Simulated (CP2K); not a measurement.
# Inner-shell spectrum of 2-methoxypyridine

Aim: the absorption lines of gas-phase 2-methoxypyridine (C K edge), atom by atom, and how they depend on functional, basis and the core-level correction.

Calculated with CP2K 2026.2; linear-response TDDFT with core-valence separation, all-electron GAPW.

This is a report of a sequence of runs, with most program output left out.

## (1) Starting point

Bond lengths: C1–O2 1.424 Å, O2–C3 1.381 Å, C3–C4 1.386 Å, C4–C5 1.391 Å, C5–C6 1.390 Å, C6–C7 1.386 Å, C3–N8 1.351 Å, C7–N8 1.351 Å, C1–H9 1.094 Å, C1–H10 1.096 Å, C1–H11 1.096 Å, C4–H12 1.084 Å, C5–H13 1.086 Å, C6–H14 1.084 Å. Angles: C1–O2–C3 112.9°, O2–C1–H9 107.7°, O2–C1–H10 111.3°, O2–C1–H11 111.3°, H9–C1–H10 107.6°, H9–C1–H11 107.6°, H10–C1–H11 111.1°, O2–C3–C4 116.2°, O2–C3–N8 120.1°, C4–C3–N8 123.7°, C3–C4–C5 118.4°, C3–C4–H12 120.5°, C5–C4–H12 121.2°, C4–C5–C6 119.2°.

## (2) Relaxing the start structure

The start structure is a rough guess, built from the bonding pattern.

File run.inp:

```
&GLOBAL
  PROJECT mol
  RUN_TYPE GEO_OPT
  PRINT_LEVEL LOW
  PREFERRED_DIAG_LIBRARY SCALAPACK
&END GLOBAL
&MOTION
  &GEO_OPT
    OPTIMIZER BFGS
    MAX_ITER 60
    MAX_FORCE 6.0E-4
    MAX_DR 6.0E-3
    RMS_DR 3.0E-3
  &END GEO_OPT
&END MOTION
&FORCE_EVAL
  &DFT
    BASIS_SET_FILE_NAME BASIS_MOLOPT_UZH
    POTENTIAL_FILE_NAME POTENTIAL_UZH
    CHARGE 0
    &MGRID
      CUTOFF 320
      REL_CUTOFF 40
    &END MGRID
    &SCF
      EPS_SCF 1.0E-6
      MAX_SCF 60
    &END SCF
    &XC
      &XC_FUNCTIONAL PBE
      &END XC_FUNCTIONAL
    &END XC
  &END DFT
  &SUBSYS
    &CELL
      ABC 14 14 14
      PERIODIC XYZ
    &END CELL
    &TOPOLOGY
      &CENTER_COORDINATES
      &END CENTER_COORDINATES
    &END TOPOLOGY
    &COORD
      C    -2.540400    0.424600   -0.640600
      O    -1.422800   -0.255800   -1.201600
      C    -0.286300   -0.157600   -0.422900
      C     0.844100   -0.797300   -0.907600
      C     2.015200   -0.727900   -0.159500
      C     2.013200   -0.024700    1.039900
      C     0.833600    0.582100    1.442000
      N    -0.318100    0.532300    0.737800
      H    -3.386700    0.292100   -1.321800
      H    -2.822800   -0.004900    0.326900
      H    -2.349000    1.499900   -0.554400
      H     0.810000   -1.336800   -1.846900
      H     2.919000   -1.217600   -0.509800
      H     2.908300    0.049200    1.647300
      H     0.782900    1.142400    2.371300
    &END COORD
    &KIND C
      BASIS_SET TZV2P-MOLOPT-PBE-GTH-q4
      POTENTIAL GTH-PBE-q4
    &END KIND
    &KIND O
      BASIS_SET TZV2P-MOLOPT-PBE-GTH-q6
      POTENTIAL GTH-PBE-q6
    &END KIND
    &KIND N
      BASIS_SET TZV2P-MOLOPT-PBE-GTH-q5
      POTENTIAL GTH-PBE-q5
    &END KIND
    &KIND H
      BASIS_SET TZV2P-MOLOPT-PBE-GTH-q1
      POTENTIAL GTH-PBE-q1
    &END KIND
  &END SUBSYS
&END FORCE_EVAL
```

Started as:

```sh
OMP_NUM_THREADS=2 cp2k.psmp -i run.inp -o run.out
```

The job ended after 5.3 min (2 threads of Arm Neoverse V2, shared host; peak memory 1.6 GiB).

The optimisation converged. Bond lengths (Å): C1–O2 1.445, O2–C3 1.365, C3–C4 1.409, C3–N8 1.333, C4–C5 1.387, C5–C6 1.404, C6–C7 1.391, C7–N8 1.350, C–H 1.088 to 1.098.

## (3) C K edge, PBEh(45%), aug-cc-pVDZ

One atom of each bonding pattern is excited: C1 (bonded to O and 3 H), C3 (bonded to C, N and O), C4 (bonded to 2 C and H), C5 (bonded to 2 C and H), C6 (bonded to 2 C and H) and C7 (bonded to C, N and H).

File run.inp:

```
&GLOBAL
  PROJECT mol
  RUN_TYPE ENERGY
  PRINT_LEVEL LOW
  PREFERRED_DIAG_LIBRARY SCALAPACK
&END GLOBAL
&FORCE_EVAL
  &DFT
    BASIS_SET_FILE_NAME EMSL_BASIS_SETS
    POTENTIAL_FILE_NAME POTENTIAL
    AUTO_BASIS RI_XAS MEDIUM
    CHARGE 0
    &MGRID
      CUTOFF 300
      REL_CUTOFF 50
      NGRIDS 5
    &END MGRID
    &QS
      METHOD GAPW
    &END QS
    &POISSON
      PERIODIC NONE
      PSOLVER WAVELET
    &END POISSON
    &SCF
      SCF_GUESS ATOMIC
      EPS_SCF 1.0E-07
      MAX_SCF 60
    &END SCF
    &XC
      &XC_FUNCTIONAL
        &HYB_GGA_XC_PBEH
          _BETA 0.45
        &END HYB_GGA_XC_PBEH
      &END XC_FUNCTIONAL
      &HF
        FRACTION 0.45
        &MEMORY
          MAX_MEMORY 4800
        &END MEMORY
      &END HF
    &END XC
    &XAS_TDP
      &DONOR_STATES
        DEFINE_EXCITED BY_INDEX
        ATOM_LIST 1 3 4 5 6 7
        STATE_TYPES 1s 1s 1s 1s 1s 1s
        N_SEARCH 8
        LOCALIZE
      &END DONOR_STATES
      TAMM_DANCOFF T
      N_EXCITED 30
      GRID C 150 200
      &KERNEL
        RI_REGION 3
        &XC_FUNCTIONAL
          &HYB_GGA_XC_PBEH
            _BETA 0.45
          &END HYB_GGA_XC_PBEH
        &END XC_FUNCTIONAL
        &EXACT_EXCHANGE
          FRACTION 0.45
        &END EXACT_EXCHANGE
      &END KERNEL
    &END XAS_TDP
    &LOCALIZE
    &END LOCALIZE
  &END DFT
  &SUBSYS
    &CELL
      ABC 15 15 15
      PERIODIC NONE
    &END CELL
    &TOPOLOGY
      &CENTER_COORDINATES
      &END CENTER_COORDINATES
    &END TOPOLOGY
    &COORD
      C    -2.586620    0.432053   -0.624896
      O    -1.432530   -0.268276   -1.140432
      C    -0.288091   -0.168315   -0.403044
      C     0.854197   -0.814875   -0.916053
      C     2.027504   -0.731418   -0.180254
      C     2.035085   -0.017254    1.028512
      C     0.851496    0.589180    1.435422
      N    -0.302203    0.521121    0.738046
      H    -3.376400    0.251514   -1.360961
      H    -2.873803    0.040518    0.359611
      H    -2.381337    1.506915   -0.530959
      H     0.795160   -1.352620   -1.860257
      H     2.933883   -1.217149   -0.542458
      H     2.936189    0.066895    1.633163
      H     0.807468    1.161711    2.364558
    &END COORD
    &KIND C
      BASIS_SET aug-cc-pVDZ
      POTENTIAL ALL
    &END KIND
    &KIND O
      BASIS_SET aug-cc-pVDZ
      POTENTIAL ALL
    &END KIND
    &KIND N
      BASIS_SET aug-cc-pVDZ
      POTENTIAL ALL
    &END KIND
    &KIND H
      BASIS_SET aug-cc-pVDZ
      POTENTIAL ALL
    &END KIND
  &END SUBSYS
&END FORCE_EVAL
```

It took 2.5 min on 2 threads; peak memory 3.5 GiB; 4.6 min of CPU time.

247 basis functions. The leading line of an atom is its first one with 35 % of the strongest within 2.5 eV of its lowest line over the strength cut. The first lines with a strength over 0.0015, states within 0.01 eV together:

| atom | energy (eV) | states | strength, one atom |
| --- | --- | --- | --- |
| C1 (bonded to O and 3 H) | 284.97 | 1 | 0.0403 |
|  | 285.30 | 1 | 0.0015 |
|  | 285.67 | 1 | 0.0047 |
|  | 285.97 | 1 | 0.0226 |
|  | 286.11 | 1 | 0.0167 |
|  | 286.47 | 1 | 0.0025 |
|  | 286.80 | 1 | 0.0028 |
| C3 (bonded to C, N and O) | 283.48 | 1 | 0.0652 |
|  | 287.71 | 1 | 0.0074 |
|  | 287.83 | 1 | 0.0029 |
|  | 287.94 | 1 | 0.0053 |
|  | 289.09 | 1 | 0.0025 |
|  | 289.28 | 1 | 0.0036 |
|  | 289.45 | 1 | 0.0018 |
| C4 (bonded to 2 C and H) | 281.37 | 1 | 0.0448 |
|  | 283.28 | 1 | 0.0023 |
|  | 284.41 | 1 | 0.0097 |
|  | 285.33 | 1 | 0.0039 |
|  | 285.87 | 1 | 0.0029 |
|  | 285.92 | 1 | 0.0017 |
|  | 285.94 | 1 | 0.0021 |
| C5 (bonded to 2 C and H) | 281.25 | 1 | 0.0556 |
|  | 284.62 | 1 | 0.0117 |
|  | 285.87 | 1 | 0.0017 |
|  | 286.33 | 1 | 0.0026 |
|  | 286.99 | 1 | 0.0022 |
|  | 287.30 | 1 | 0.0052 |
|  | 287.50 | 1 | 0.0016 |
| C6 (bonded to 2 C and H) | 281.71 | 1 | 0.0499 |
|  | 284.13 | 1 | 0.0108 |
|  | 285.33 | 1 | 0.0018 |
|  | 285.76 | 1 | 0.0025 |
|  | 285.94 | 1 | 0.0023 |
|  | 286.47 | 1 | 0.0019 |
|  | 286.65 | 1 | 0.0037 |
| C7 (bonded to C, N and H) | 281.74 | 1 | 0.0567 |
|  | 285.24 | 1 | 0.0111 |
|  | 286.19 | 1 | 0.0030 |
|  | 286.69 | 1 | 0.0022 |
|  | 287.66 | 1 | 0.0055 |
|  | 288.07 | 1 | 0.0036 |
|  | 288.53 | 1 | 0.0069 |

On this uncorrected scale the thresholds (GW2X ionisation energy less its shift, from the run below) lie at C1 287.1, C3 288.6, C4 286.2, C5 286.6, C6 286.1 and C7 287.1 eV; lines above them are discretised continuum.

Broadened with Gaussians of full width 0.5 eV, alike atoms added (oscillator strength per eV; rows of zeros left out):

| E (eV) | sum | C1 | C3 | C4 |
| --- | --- | --- | --- | --- |
| 280.75 | 0.008 | 0.000 | 0.000 | 0.001 |
| 281.00 | 0.072 | 0.000 | 0.000 | 0.018 |
| 281.25 | 0.192 | 0.000 | 0.000 | 0.072 |
| 281.50 | 0.234 | 0.000 | 0.000 | 0.070 |
| 281.75 | 0.222 | 0.000 | 0.000 | 0.017 |
| 282.00 | 0.089 | 0.000 | 0.000 | 0.001 |
| 282.25 | 0.010 | 0.000 | 0.000 | 0.000 |
| 282.75 | 0.001 | 0.000 | 0.000 | 0.000 |
| 283.00 | 0.012 | 0.000 | 0.010 | 0.002 |
| 283.25 | 0.073 | 0.000 | 0.069 | 0.004 |
| 283.50 | 0.125 | 0.000 | 0.122 | 0.003 |
| 283.75 | 0.059 | 0.000 | 0.054 | 0.001 |
| 284.00 | 0.028 | 0.000 | 0.006 | 0.003 |
| 284.25 | 0.038 | 0.000 | 0.000 | 0.014 |
| 284.50 | 0.048 | 0.007 | 0.000 | 0.017 |
| 284.75 | 0.071 | 0.045 | 0.000 | 0.005 |
| 285.00 | 0.097 | 0.076 | 0.001 | 0.003 |
| 285.25 | 0.073 | 0.037 | 0.002 | 0.007 |
| 285.50 | 0.043 | 0.017 | 0.001 | 0.008 |
| 285.75 | 0.068 | 0.041 | 0.000 | 0.011 |
| 286.00 | 0.101 | 0.072 | 0.000 | 0.012 |
| 286.25 | 0.071 | 0.046 | 0.000 | 0.005 |
| 286.50 | 0.044 | 0.015 | 0.000 | 0.006 |
| 286.75 | 0.043 | 0.008 | 0.000 | 0.010 |
| 287.00 | 0.044 | 0.008 | 0.000 | 0.012 |
| 287.25 | 0.055 | 0.014 | 0.002 | 0.016 |
| 287.50 | 0.089 | 0.025 | 0.011 | 0.024 |
| 287.75 | 0.112 | 0.037 | 0.026 | 0.019 |
| 288.00 | 0.112 | 0.046 | 0.020 | 0.010 |
| 288.25 | 0.107 | 0.050 | 0.008 | 0.006 |
| 288.50 | 0.090 | 0.044 | 0.004 | 0.006 |
| 288.75 | 0.064 | 0.021 | 0.003 | 0.010 |
| 289.00 | 0.066 | 0.012 | 0.008 | 0.012 |

## (4) GW2X correction, C K edge

Changed: GW2X switched on. The orbitals of the earlier run with this functional and basis are copied in, so most of the SCF is skipped.

run.inp: that of step 3 with these lines changed.

```diff
@@ -25,3 +25,3 @@
     &SCF
-      SCF_GUESS ATOMIC
+      SCF_GUESS RESTART
       EPS_SCF 1.0E-07
@@ -64,2 +64,4 @@
       &END KERNEL
+      &GW2X
+      &END GW2X
     &END XAS_TDP
```

Run time: 64 s. Hardware: 2 threads; peak memory 3.8 GiB; 1.9 min of CPU time.

The closing ENERGY line (-360.612 Ha) differs from the SCF total energy (-362.471 Ha); it is printed after the GW2X step and isn't used here.

Against PBEh(45%) in aug-cc-pVDZ, the leading lines move by +6.60 eV (C1, to 291.57), +5.60 eV (C3, to 289.08), +5.74 eV (C4, to 287.11), +5.85 eV (C5, to 287.10), +5.78 eV (C6, to 287.49) and +5.72 eV (C7, to 287.46). The next line of C1 over the strength cut lies 0.70 eV higher, against 0.33.

| atom | GW2X shift (eV) | core ionisation energy (eV) | leading line (eV) | term value (eV) |
| --- | --- | --- | --- | --- |
| C1 | 6.60 | 293.72 | 291.57 | 2.15 |
| C3 | 5.60 | 294.19 | 289.08 | 5.11 |
| C4 | 5.74 | 291.96 | 287.11 | 4.85 |
| C5 | 5.85 | 292.50 | 287.10 | 5.40 |
| C6 | 5.77 | 291.88 | 287.49 | 4.39 |
| C7 | 5.72 | 292.81 | 287.46 | 5.35 |

## (5) Another basis, C K edge

Changed: basis from aug-cc-pVDZ to pc-2.

run.inp: that of step 3 with these lines changed.

```diff
@@ -95,3 +95,3 @@
     &KIND C
-      BASIS_SET aug-cc-pVDZ
+      BASIS_SET pc-2
       POTENTIAL ALL
@@ -99,3 +99,3 @@
     &KIND O
-      BASIS_SET aug-cc-pVDZ
+      BASIS_SET pc-2
       POTENTIAL ALL
@@ -103,3 +103,3 @@
     &KIND N
-      BASIS_SET aug-cc-pVDZ
+      BASIS_SET pc-2
       POTENTIAL ALL
@@ -107,3 +107,3 @@
     &KIND H
-      BASIS_SET aug-cc-pVDZ
+      BASIS_SET pc-2
       POTENTIAL ALL
```

Elapsed: 3.5 min, on 2 threads; peak memory 6.2 GiB.

Against PBEh(45%) in aug-cc-pVDZ, the leading lines move by -0.18 eV (C1, to 284.79), -0.26 eV (C3, to 283.22), -0.27 eV (C4, to 281.10), -0.31 eV (C5, to 280.94), -0.28 eV (C6, to 281.43) and -0.29 eV (C7, to 281.45); the strength of C1's goes from 0.0403 to 0.0483. The next line of C1 over the strength cut lies 0.62 eV higher, against 0.33.

| atom | energy (eV) | states | strength, one atom |
| --- | --- | --- | --- |
| C1 (bonded to O and 3 H) | 284.79 | 1 | 0.0483 |
|  | 285.41 | 1 | 0.0041 |
|  | 286.01 | 1 | 0.0359 |
|  | 286.35 | 1 | 0.0341 |
| C3 (bonded to C, N and O) | 283.22 | 1 | 0.0689 |
|  | 287.87 | 1 | 0.0241 |
|  | 288.43 | 1 | 0.0021 |
|  | 288.57 | 1 | 0.0017 |
| C4 (bonded to 2 C and H) | 281.10 | 1 | 0.0467 |
|  | 283.00 | 1 | 0.0027 |
|  | 284.46 | 1 | 0.0160 |
|  | 285.85 | 1 | 0.0035 |
| C5 (bonded to 2 C and H) | 280.94 | 1 | 0.0585 |
|  | 284.60 | 1 | 0.0174 |
|  | 286.53 | 1 | 0.0022 |
|  | 287.69 | 1 | 0.0038 |
| C6 (bonded to 2 C and H) | 281.43 | 1 | 0.0523 |
|  | 284.14 | 1 | 0.0164 |
|  | 285.98 | 1 | 0.0016 |
|  | 287.27 | 2 | 0.0162 |
| C7 (bonded to C, N and H) | 281.45 | 1 | 0.0597 |
|  | 285.32 | 1 | 0.0183 |
|  | 286.68 | 1 | 0.0031 |
|  | 288.13 | 1 | 0.0032 |

## (6) Another input, C K edge

In this try the input is made faulty on purpose, to show what that does.

run.inp: that of step 3 with these lines changed.

```diff
@@ -70,3 +70,3 @@
     &CELL
-      ABC 15 15 15
+      ABC 9 9 9
       PERIODIC NONE
```

Run time: 1.9 min. Hardware: 2 threads; peak memory 2.6 GiB; 3.5 min of CPU time.

The input has a fault: the box is far too small for the diffuse states. Against PBEh(45%) in aug-cc-pVDZ, the leading lines move by -0.02 eV (C1, to 284.95), 0.00 eV (C3, to 283.48), -0.01 eV (C4, to 281.36), 0.00 eV (C5, to 281.25), +0.01 eV (C6, to 281.72) and -0.01 eV (C7, to 281.73). The next line of C1 over the strength cut lies 0.67 eV higher, against 0.33.

| atom | energy (eV) | states | strength, one atom |
| --- | --- | --- | --- |
| C1 (bonded to O and 3 H) | 284.95 | 1 | 0.0398 |
|  | 285.62 | 1 | 0.0072 |
|  | 285.68 | 1 | 0.0105 |
|  | 285.82 | 1 | 0.0089 |
| C3 (bonded to C, N and O) | 283.48 | 1 | 0.0652 |
|  | 287.83 | 1 | 0.0122 |
|  | 288.84 | 1 | 0.0044 |
|  | 289.26 | 1 | 0.0098 |
| C4 (bonded to 2 C and H) | 281.36 | 1 | 0.0447 |
|  | 283.29 | 1 | 0.0025 |
|  | 284.49 | 1 | 0.0102 |
|  | 285.36 | 1 | 0.0018 |
| C5 (bonded to 2 C and H) | 281.25 | 1 | 0.0556 |
|  | 283.25 | 1 | 0.0020 |
|  | 285.20 | 1 | 0.0085 |
|  | 285.99 | 1 | 0.0073 |
| C6 (bonded to 2 C and H) | 281.72 | 1 | 0.0500 |
|  | 284.52 | 1 | 0.0094 |
|  | 285.52 | 1 | 0.0045 |
|  | 285.67 | 1 | 0.0017 |
| C7 (bonded to C, N and H) | 281.73 | 1 | 0.0566 |
|  | 285.28 | 1 | 0.0113 |
|  | 286.62 | 1 | 0.0015 |
|  | 286.72 | 1 | 0.0022 |

## (7) The C K edge level by level

| level | exact exchange (%) | C1 (eV) | C3 (eV) | C4 (eV) | C5 (eV) | C6 (eV) | C7 (eV) |
| --- | --- | --- | --- | --- | --- | --- | --- |
| PBEh(45%) | 45 | 284.97 | 283.48 | 281.37 | 281.25 | 281.71 | 281.74 |
| PBEh(45%) + GW2X | 45 | 291.57 | 289.08 | 287.11 | 287.10 | 287.49 | 287.46 |

Leading lines.

## (8) Outcome

* C 1s ionisation energy, PBEh(45%) + GW2X: C1 293.72, C3 294.19, C4 291.96, C5 292.50, C6 291.88 and C7 292.81 eV
* C K edge, leading lines, PBEh(45%) + GW2X: C1 291.57 eV, C3 289.08 eV, C4 287.11 eV, C5 287.10 eV, C6 287.49 eV and C7 287.46 eV

At PBEh(45%) + GW2X the leading lines run from C5 (bonded to 2 C and H) to C1 (bonded to O and 3 H) over 4.47 eV. Not shown: PBE at the C K edge, which gave a spurious low root or one that runs against the share of exact exchange. Lines are vertical, at one geometry, with no vibrational structure. GW2X ionisation energies and lines can be off by 1 to 2 eV either way, and a good line position may hide errors that cancel. These values hold no scalar relativity, about 0.1 eV for C 1s. Rydberg lines, and the discretised continuum above threshold, depend on the basis and the box.

[Logs are printed without paths, hosts, clocks, repeated set-up lines and the standing remarks that a program may print on its own settings, such as how far it seeks lower states.]

[Hosts, paths, dates, database ids (printed as entryN), source tags and the programs' standing remarks are cut or masked in the printed files.]
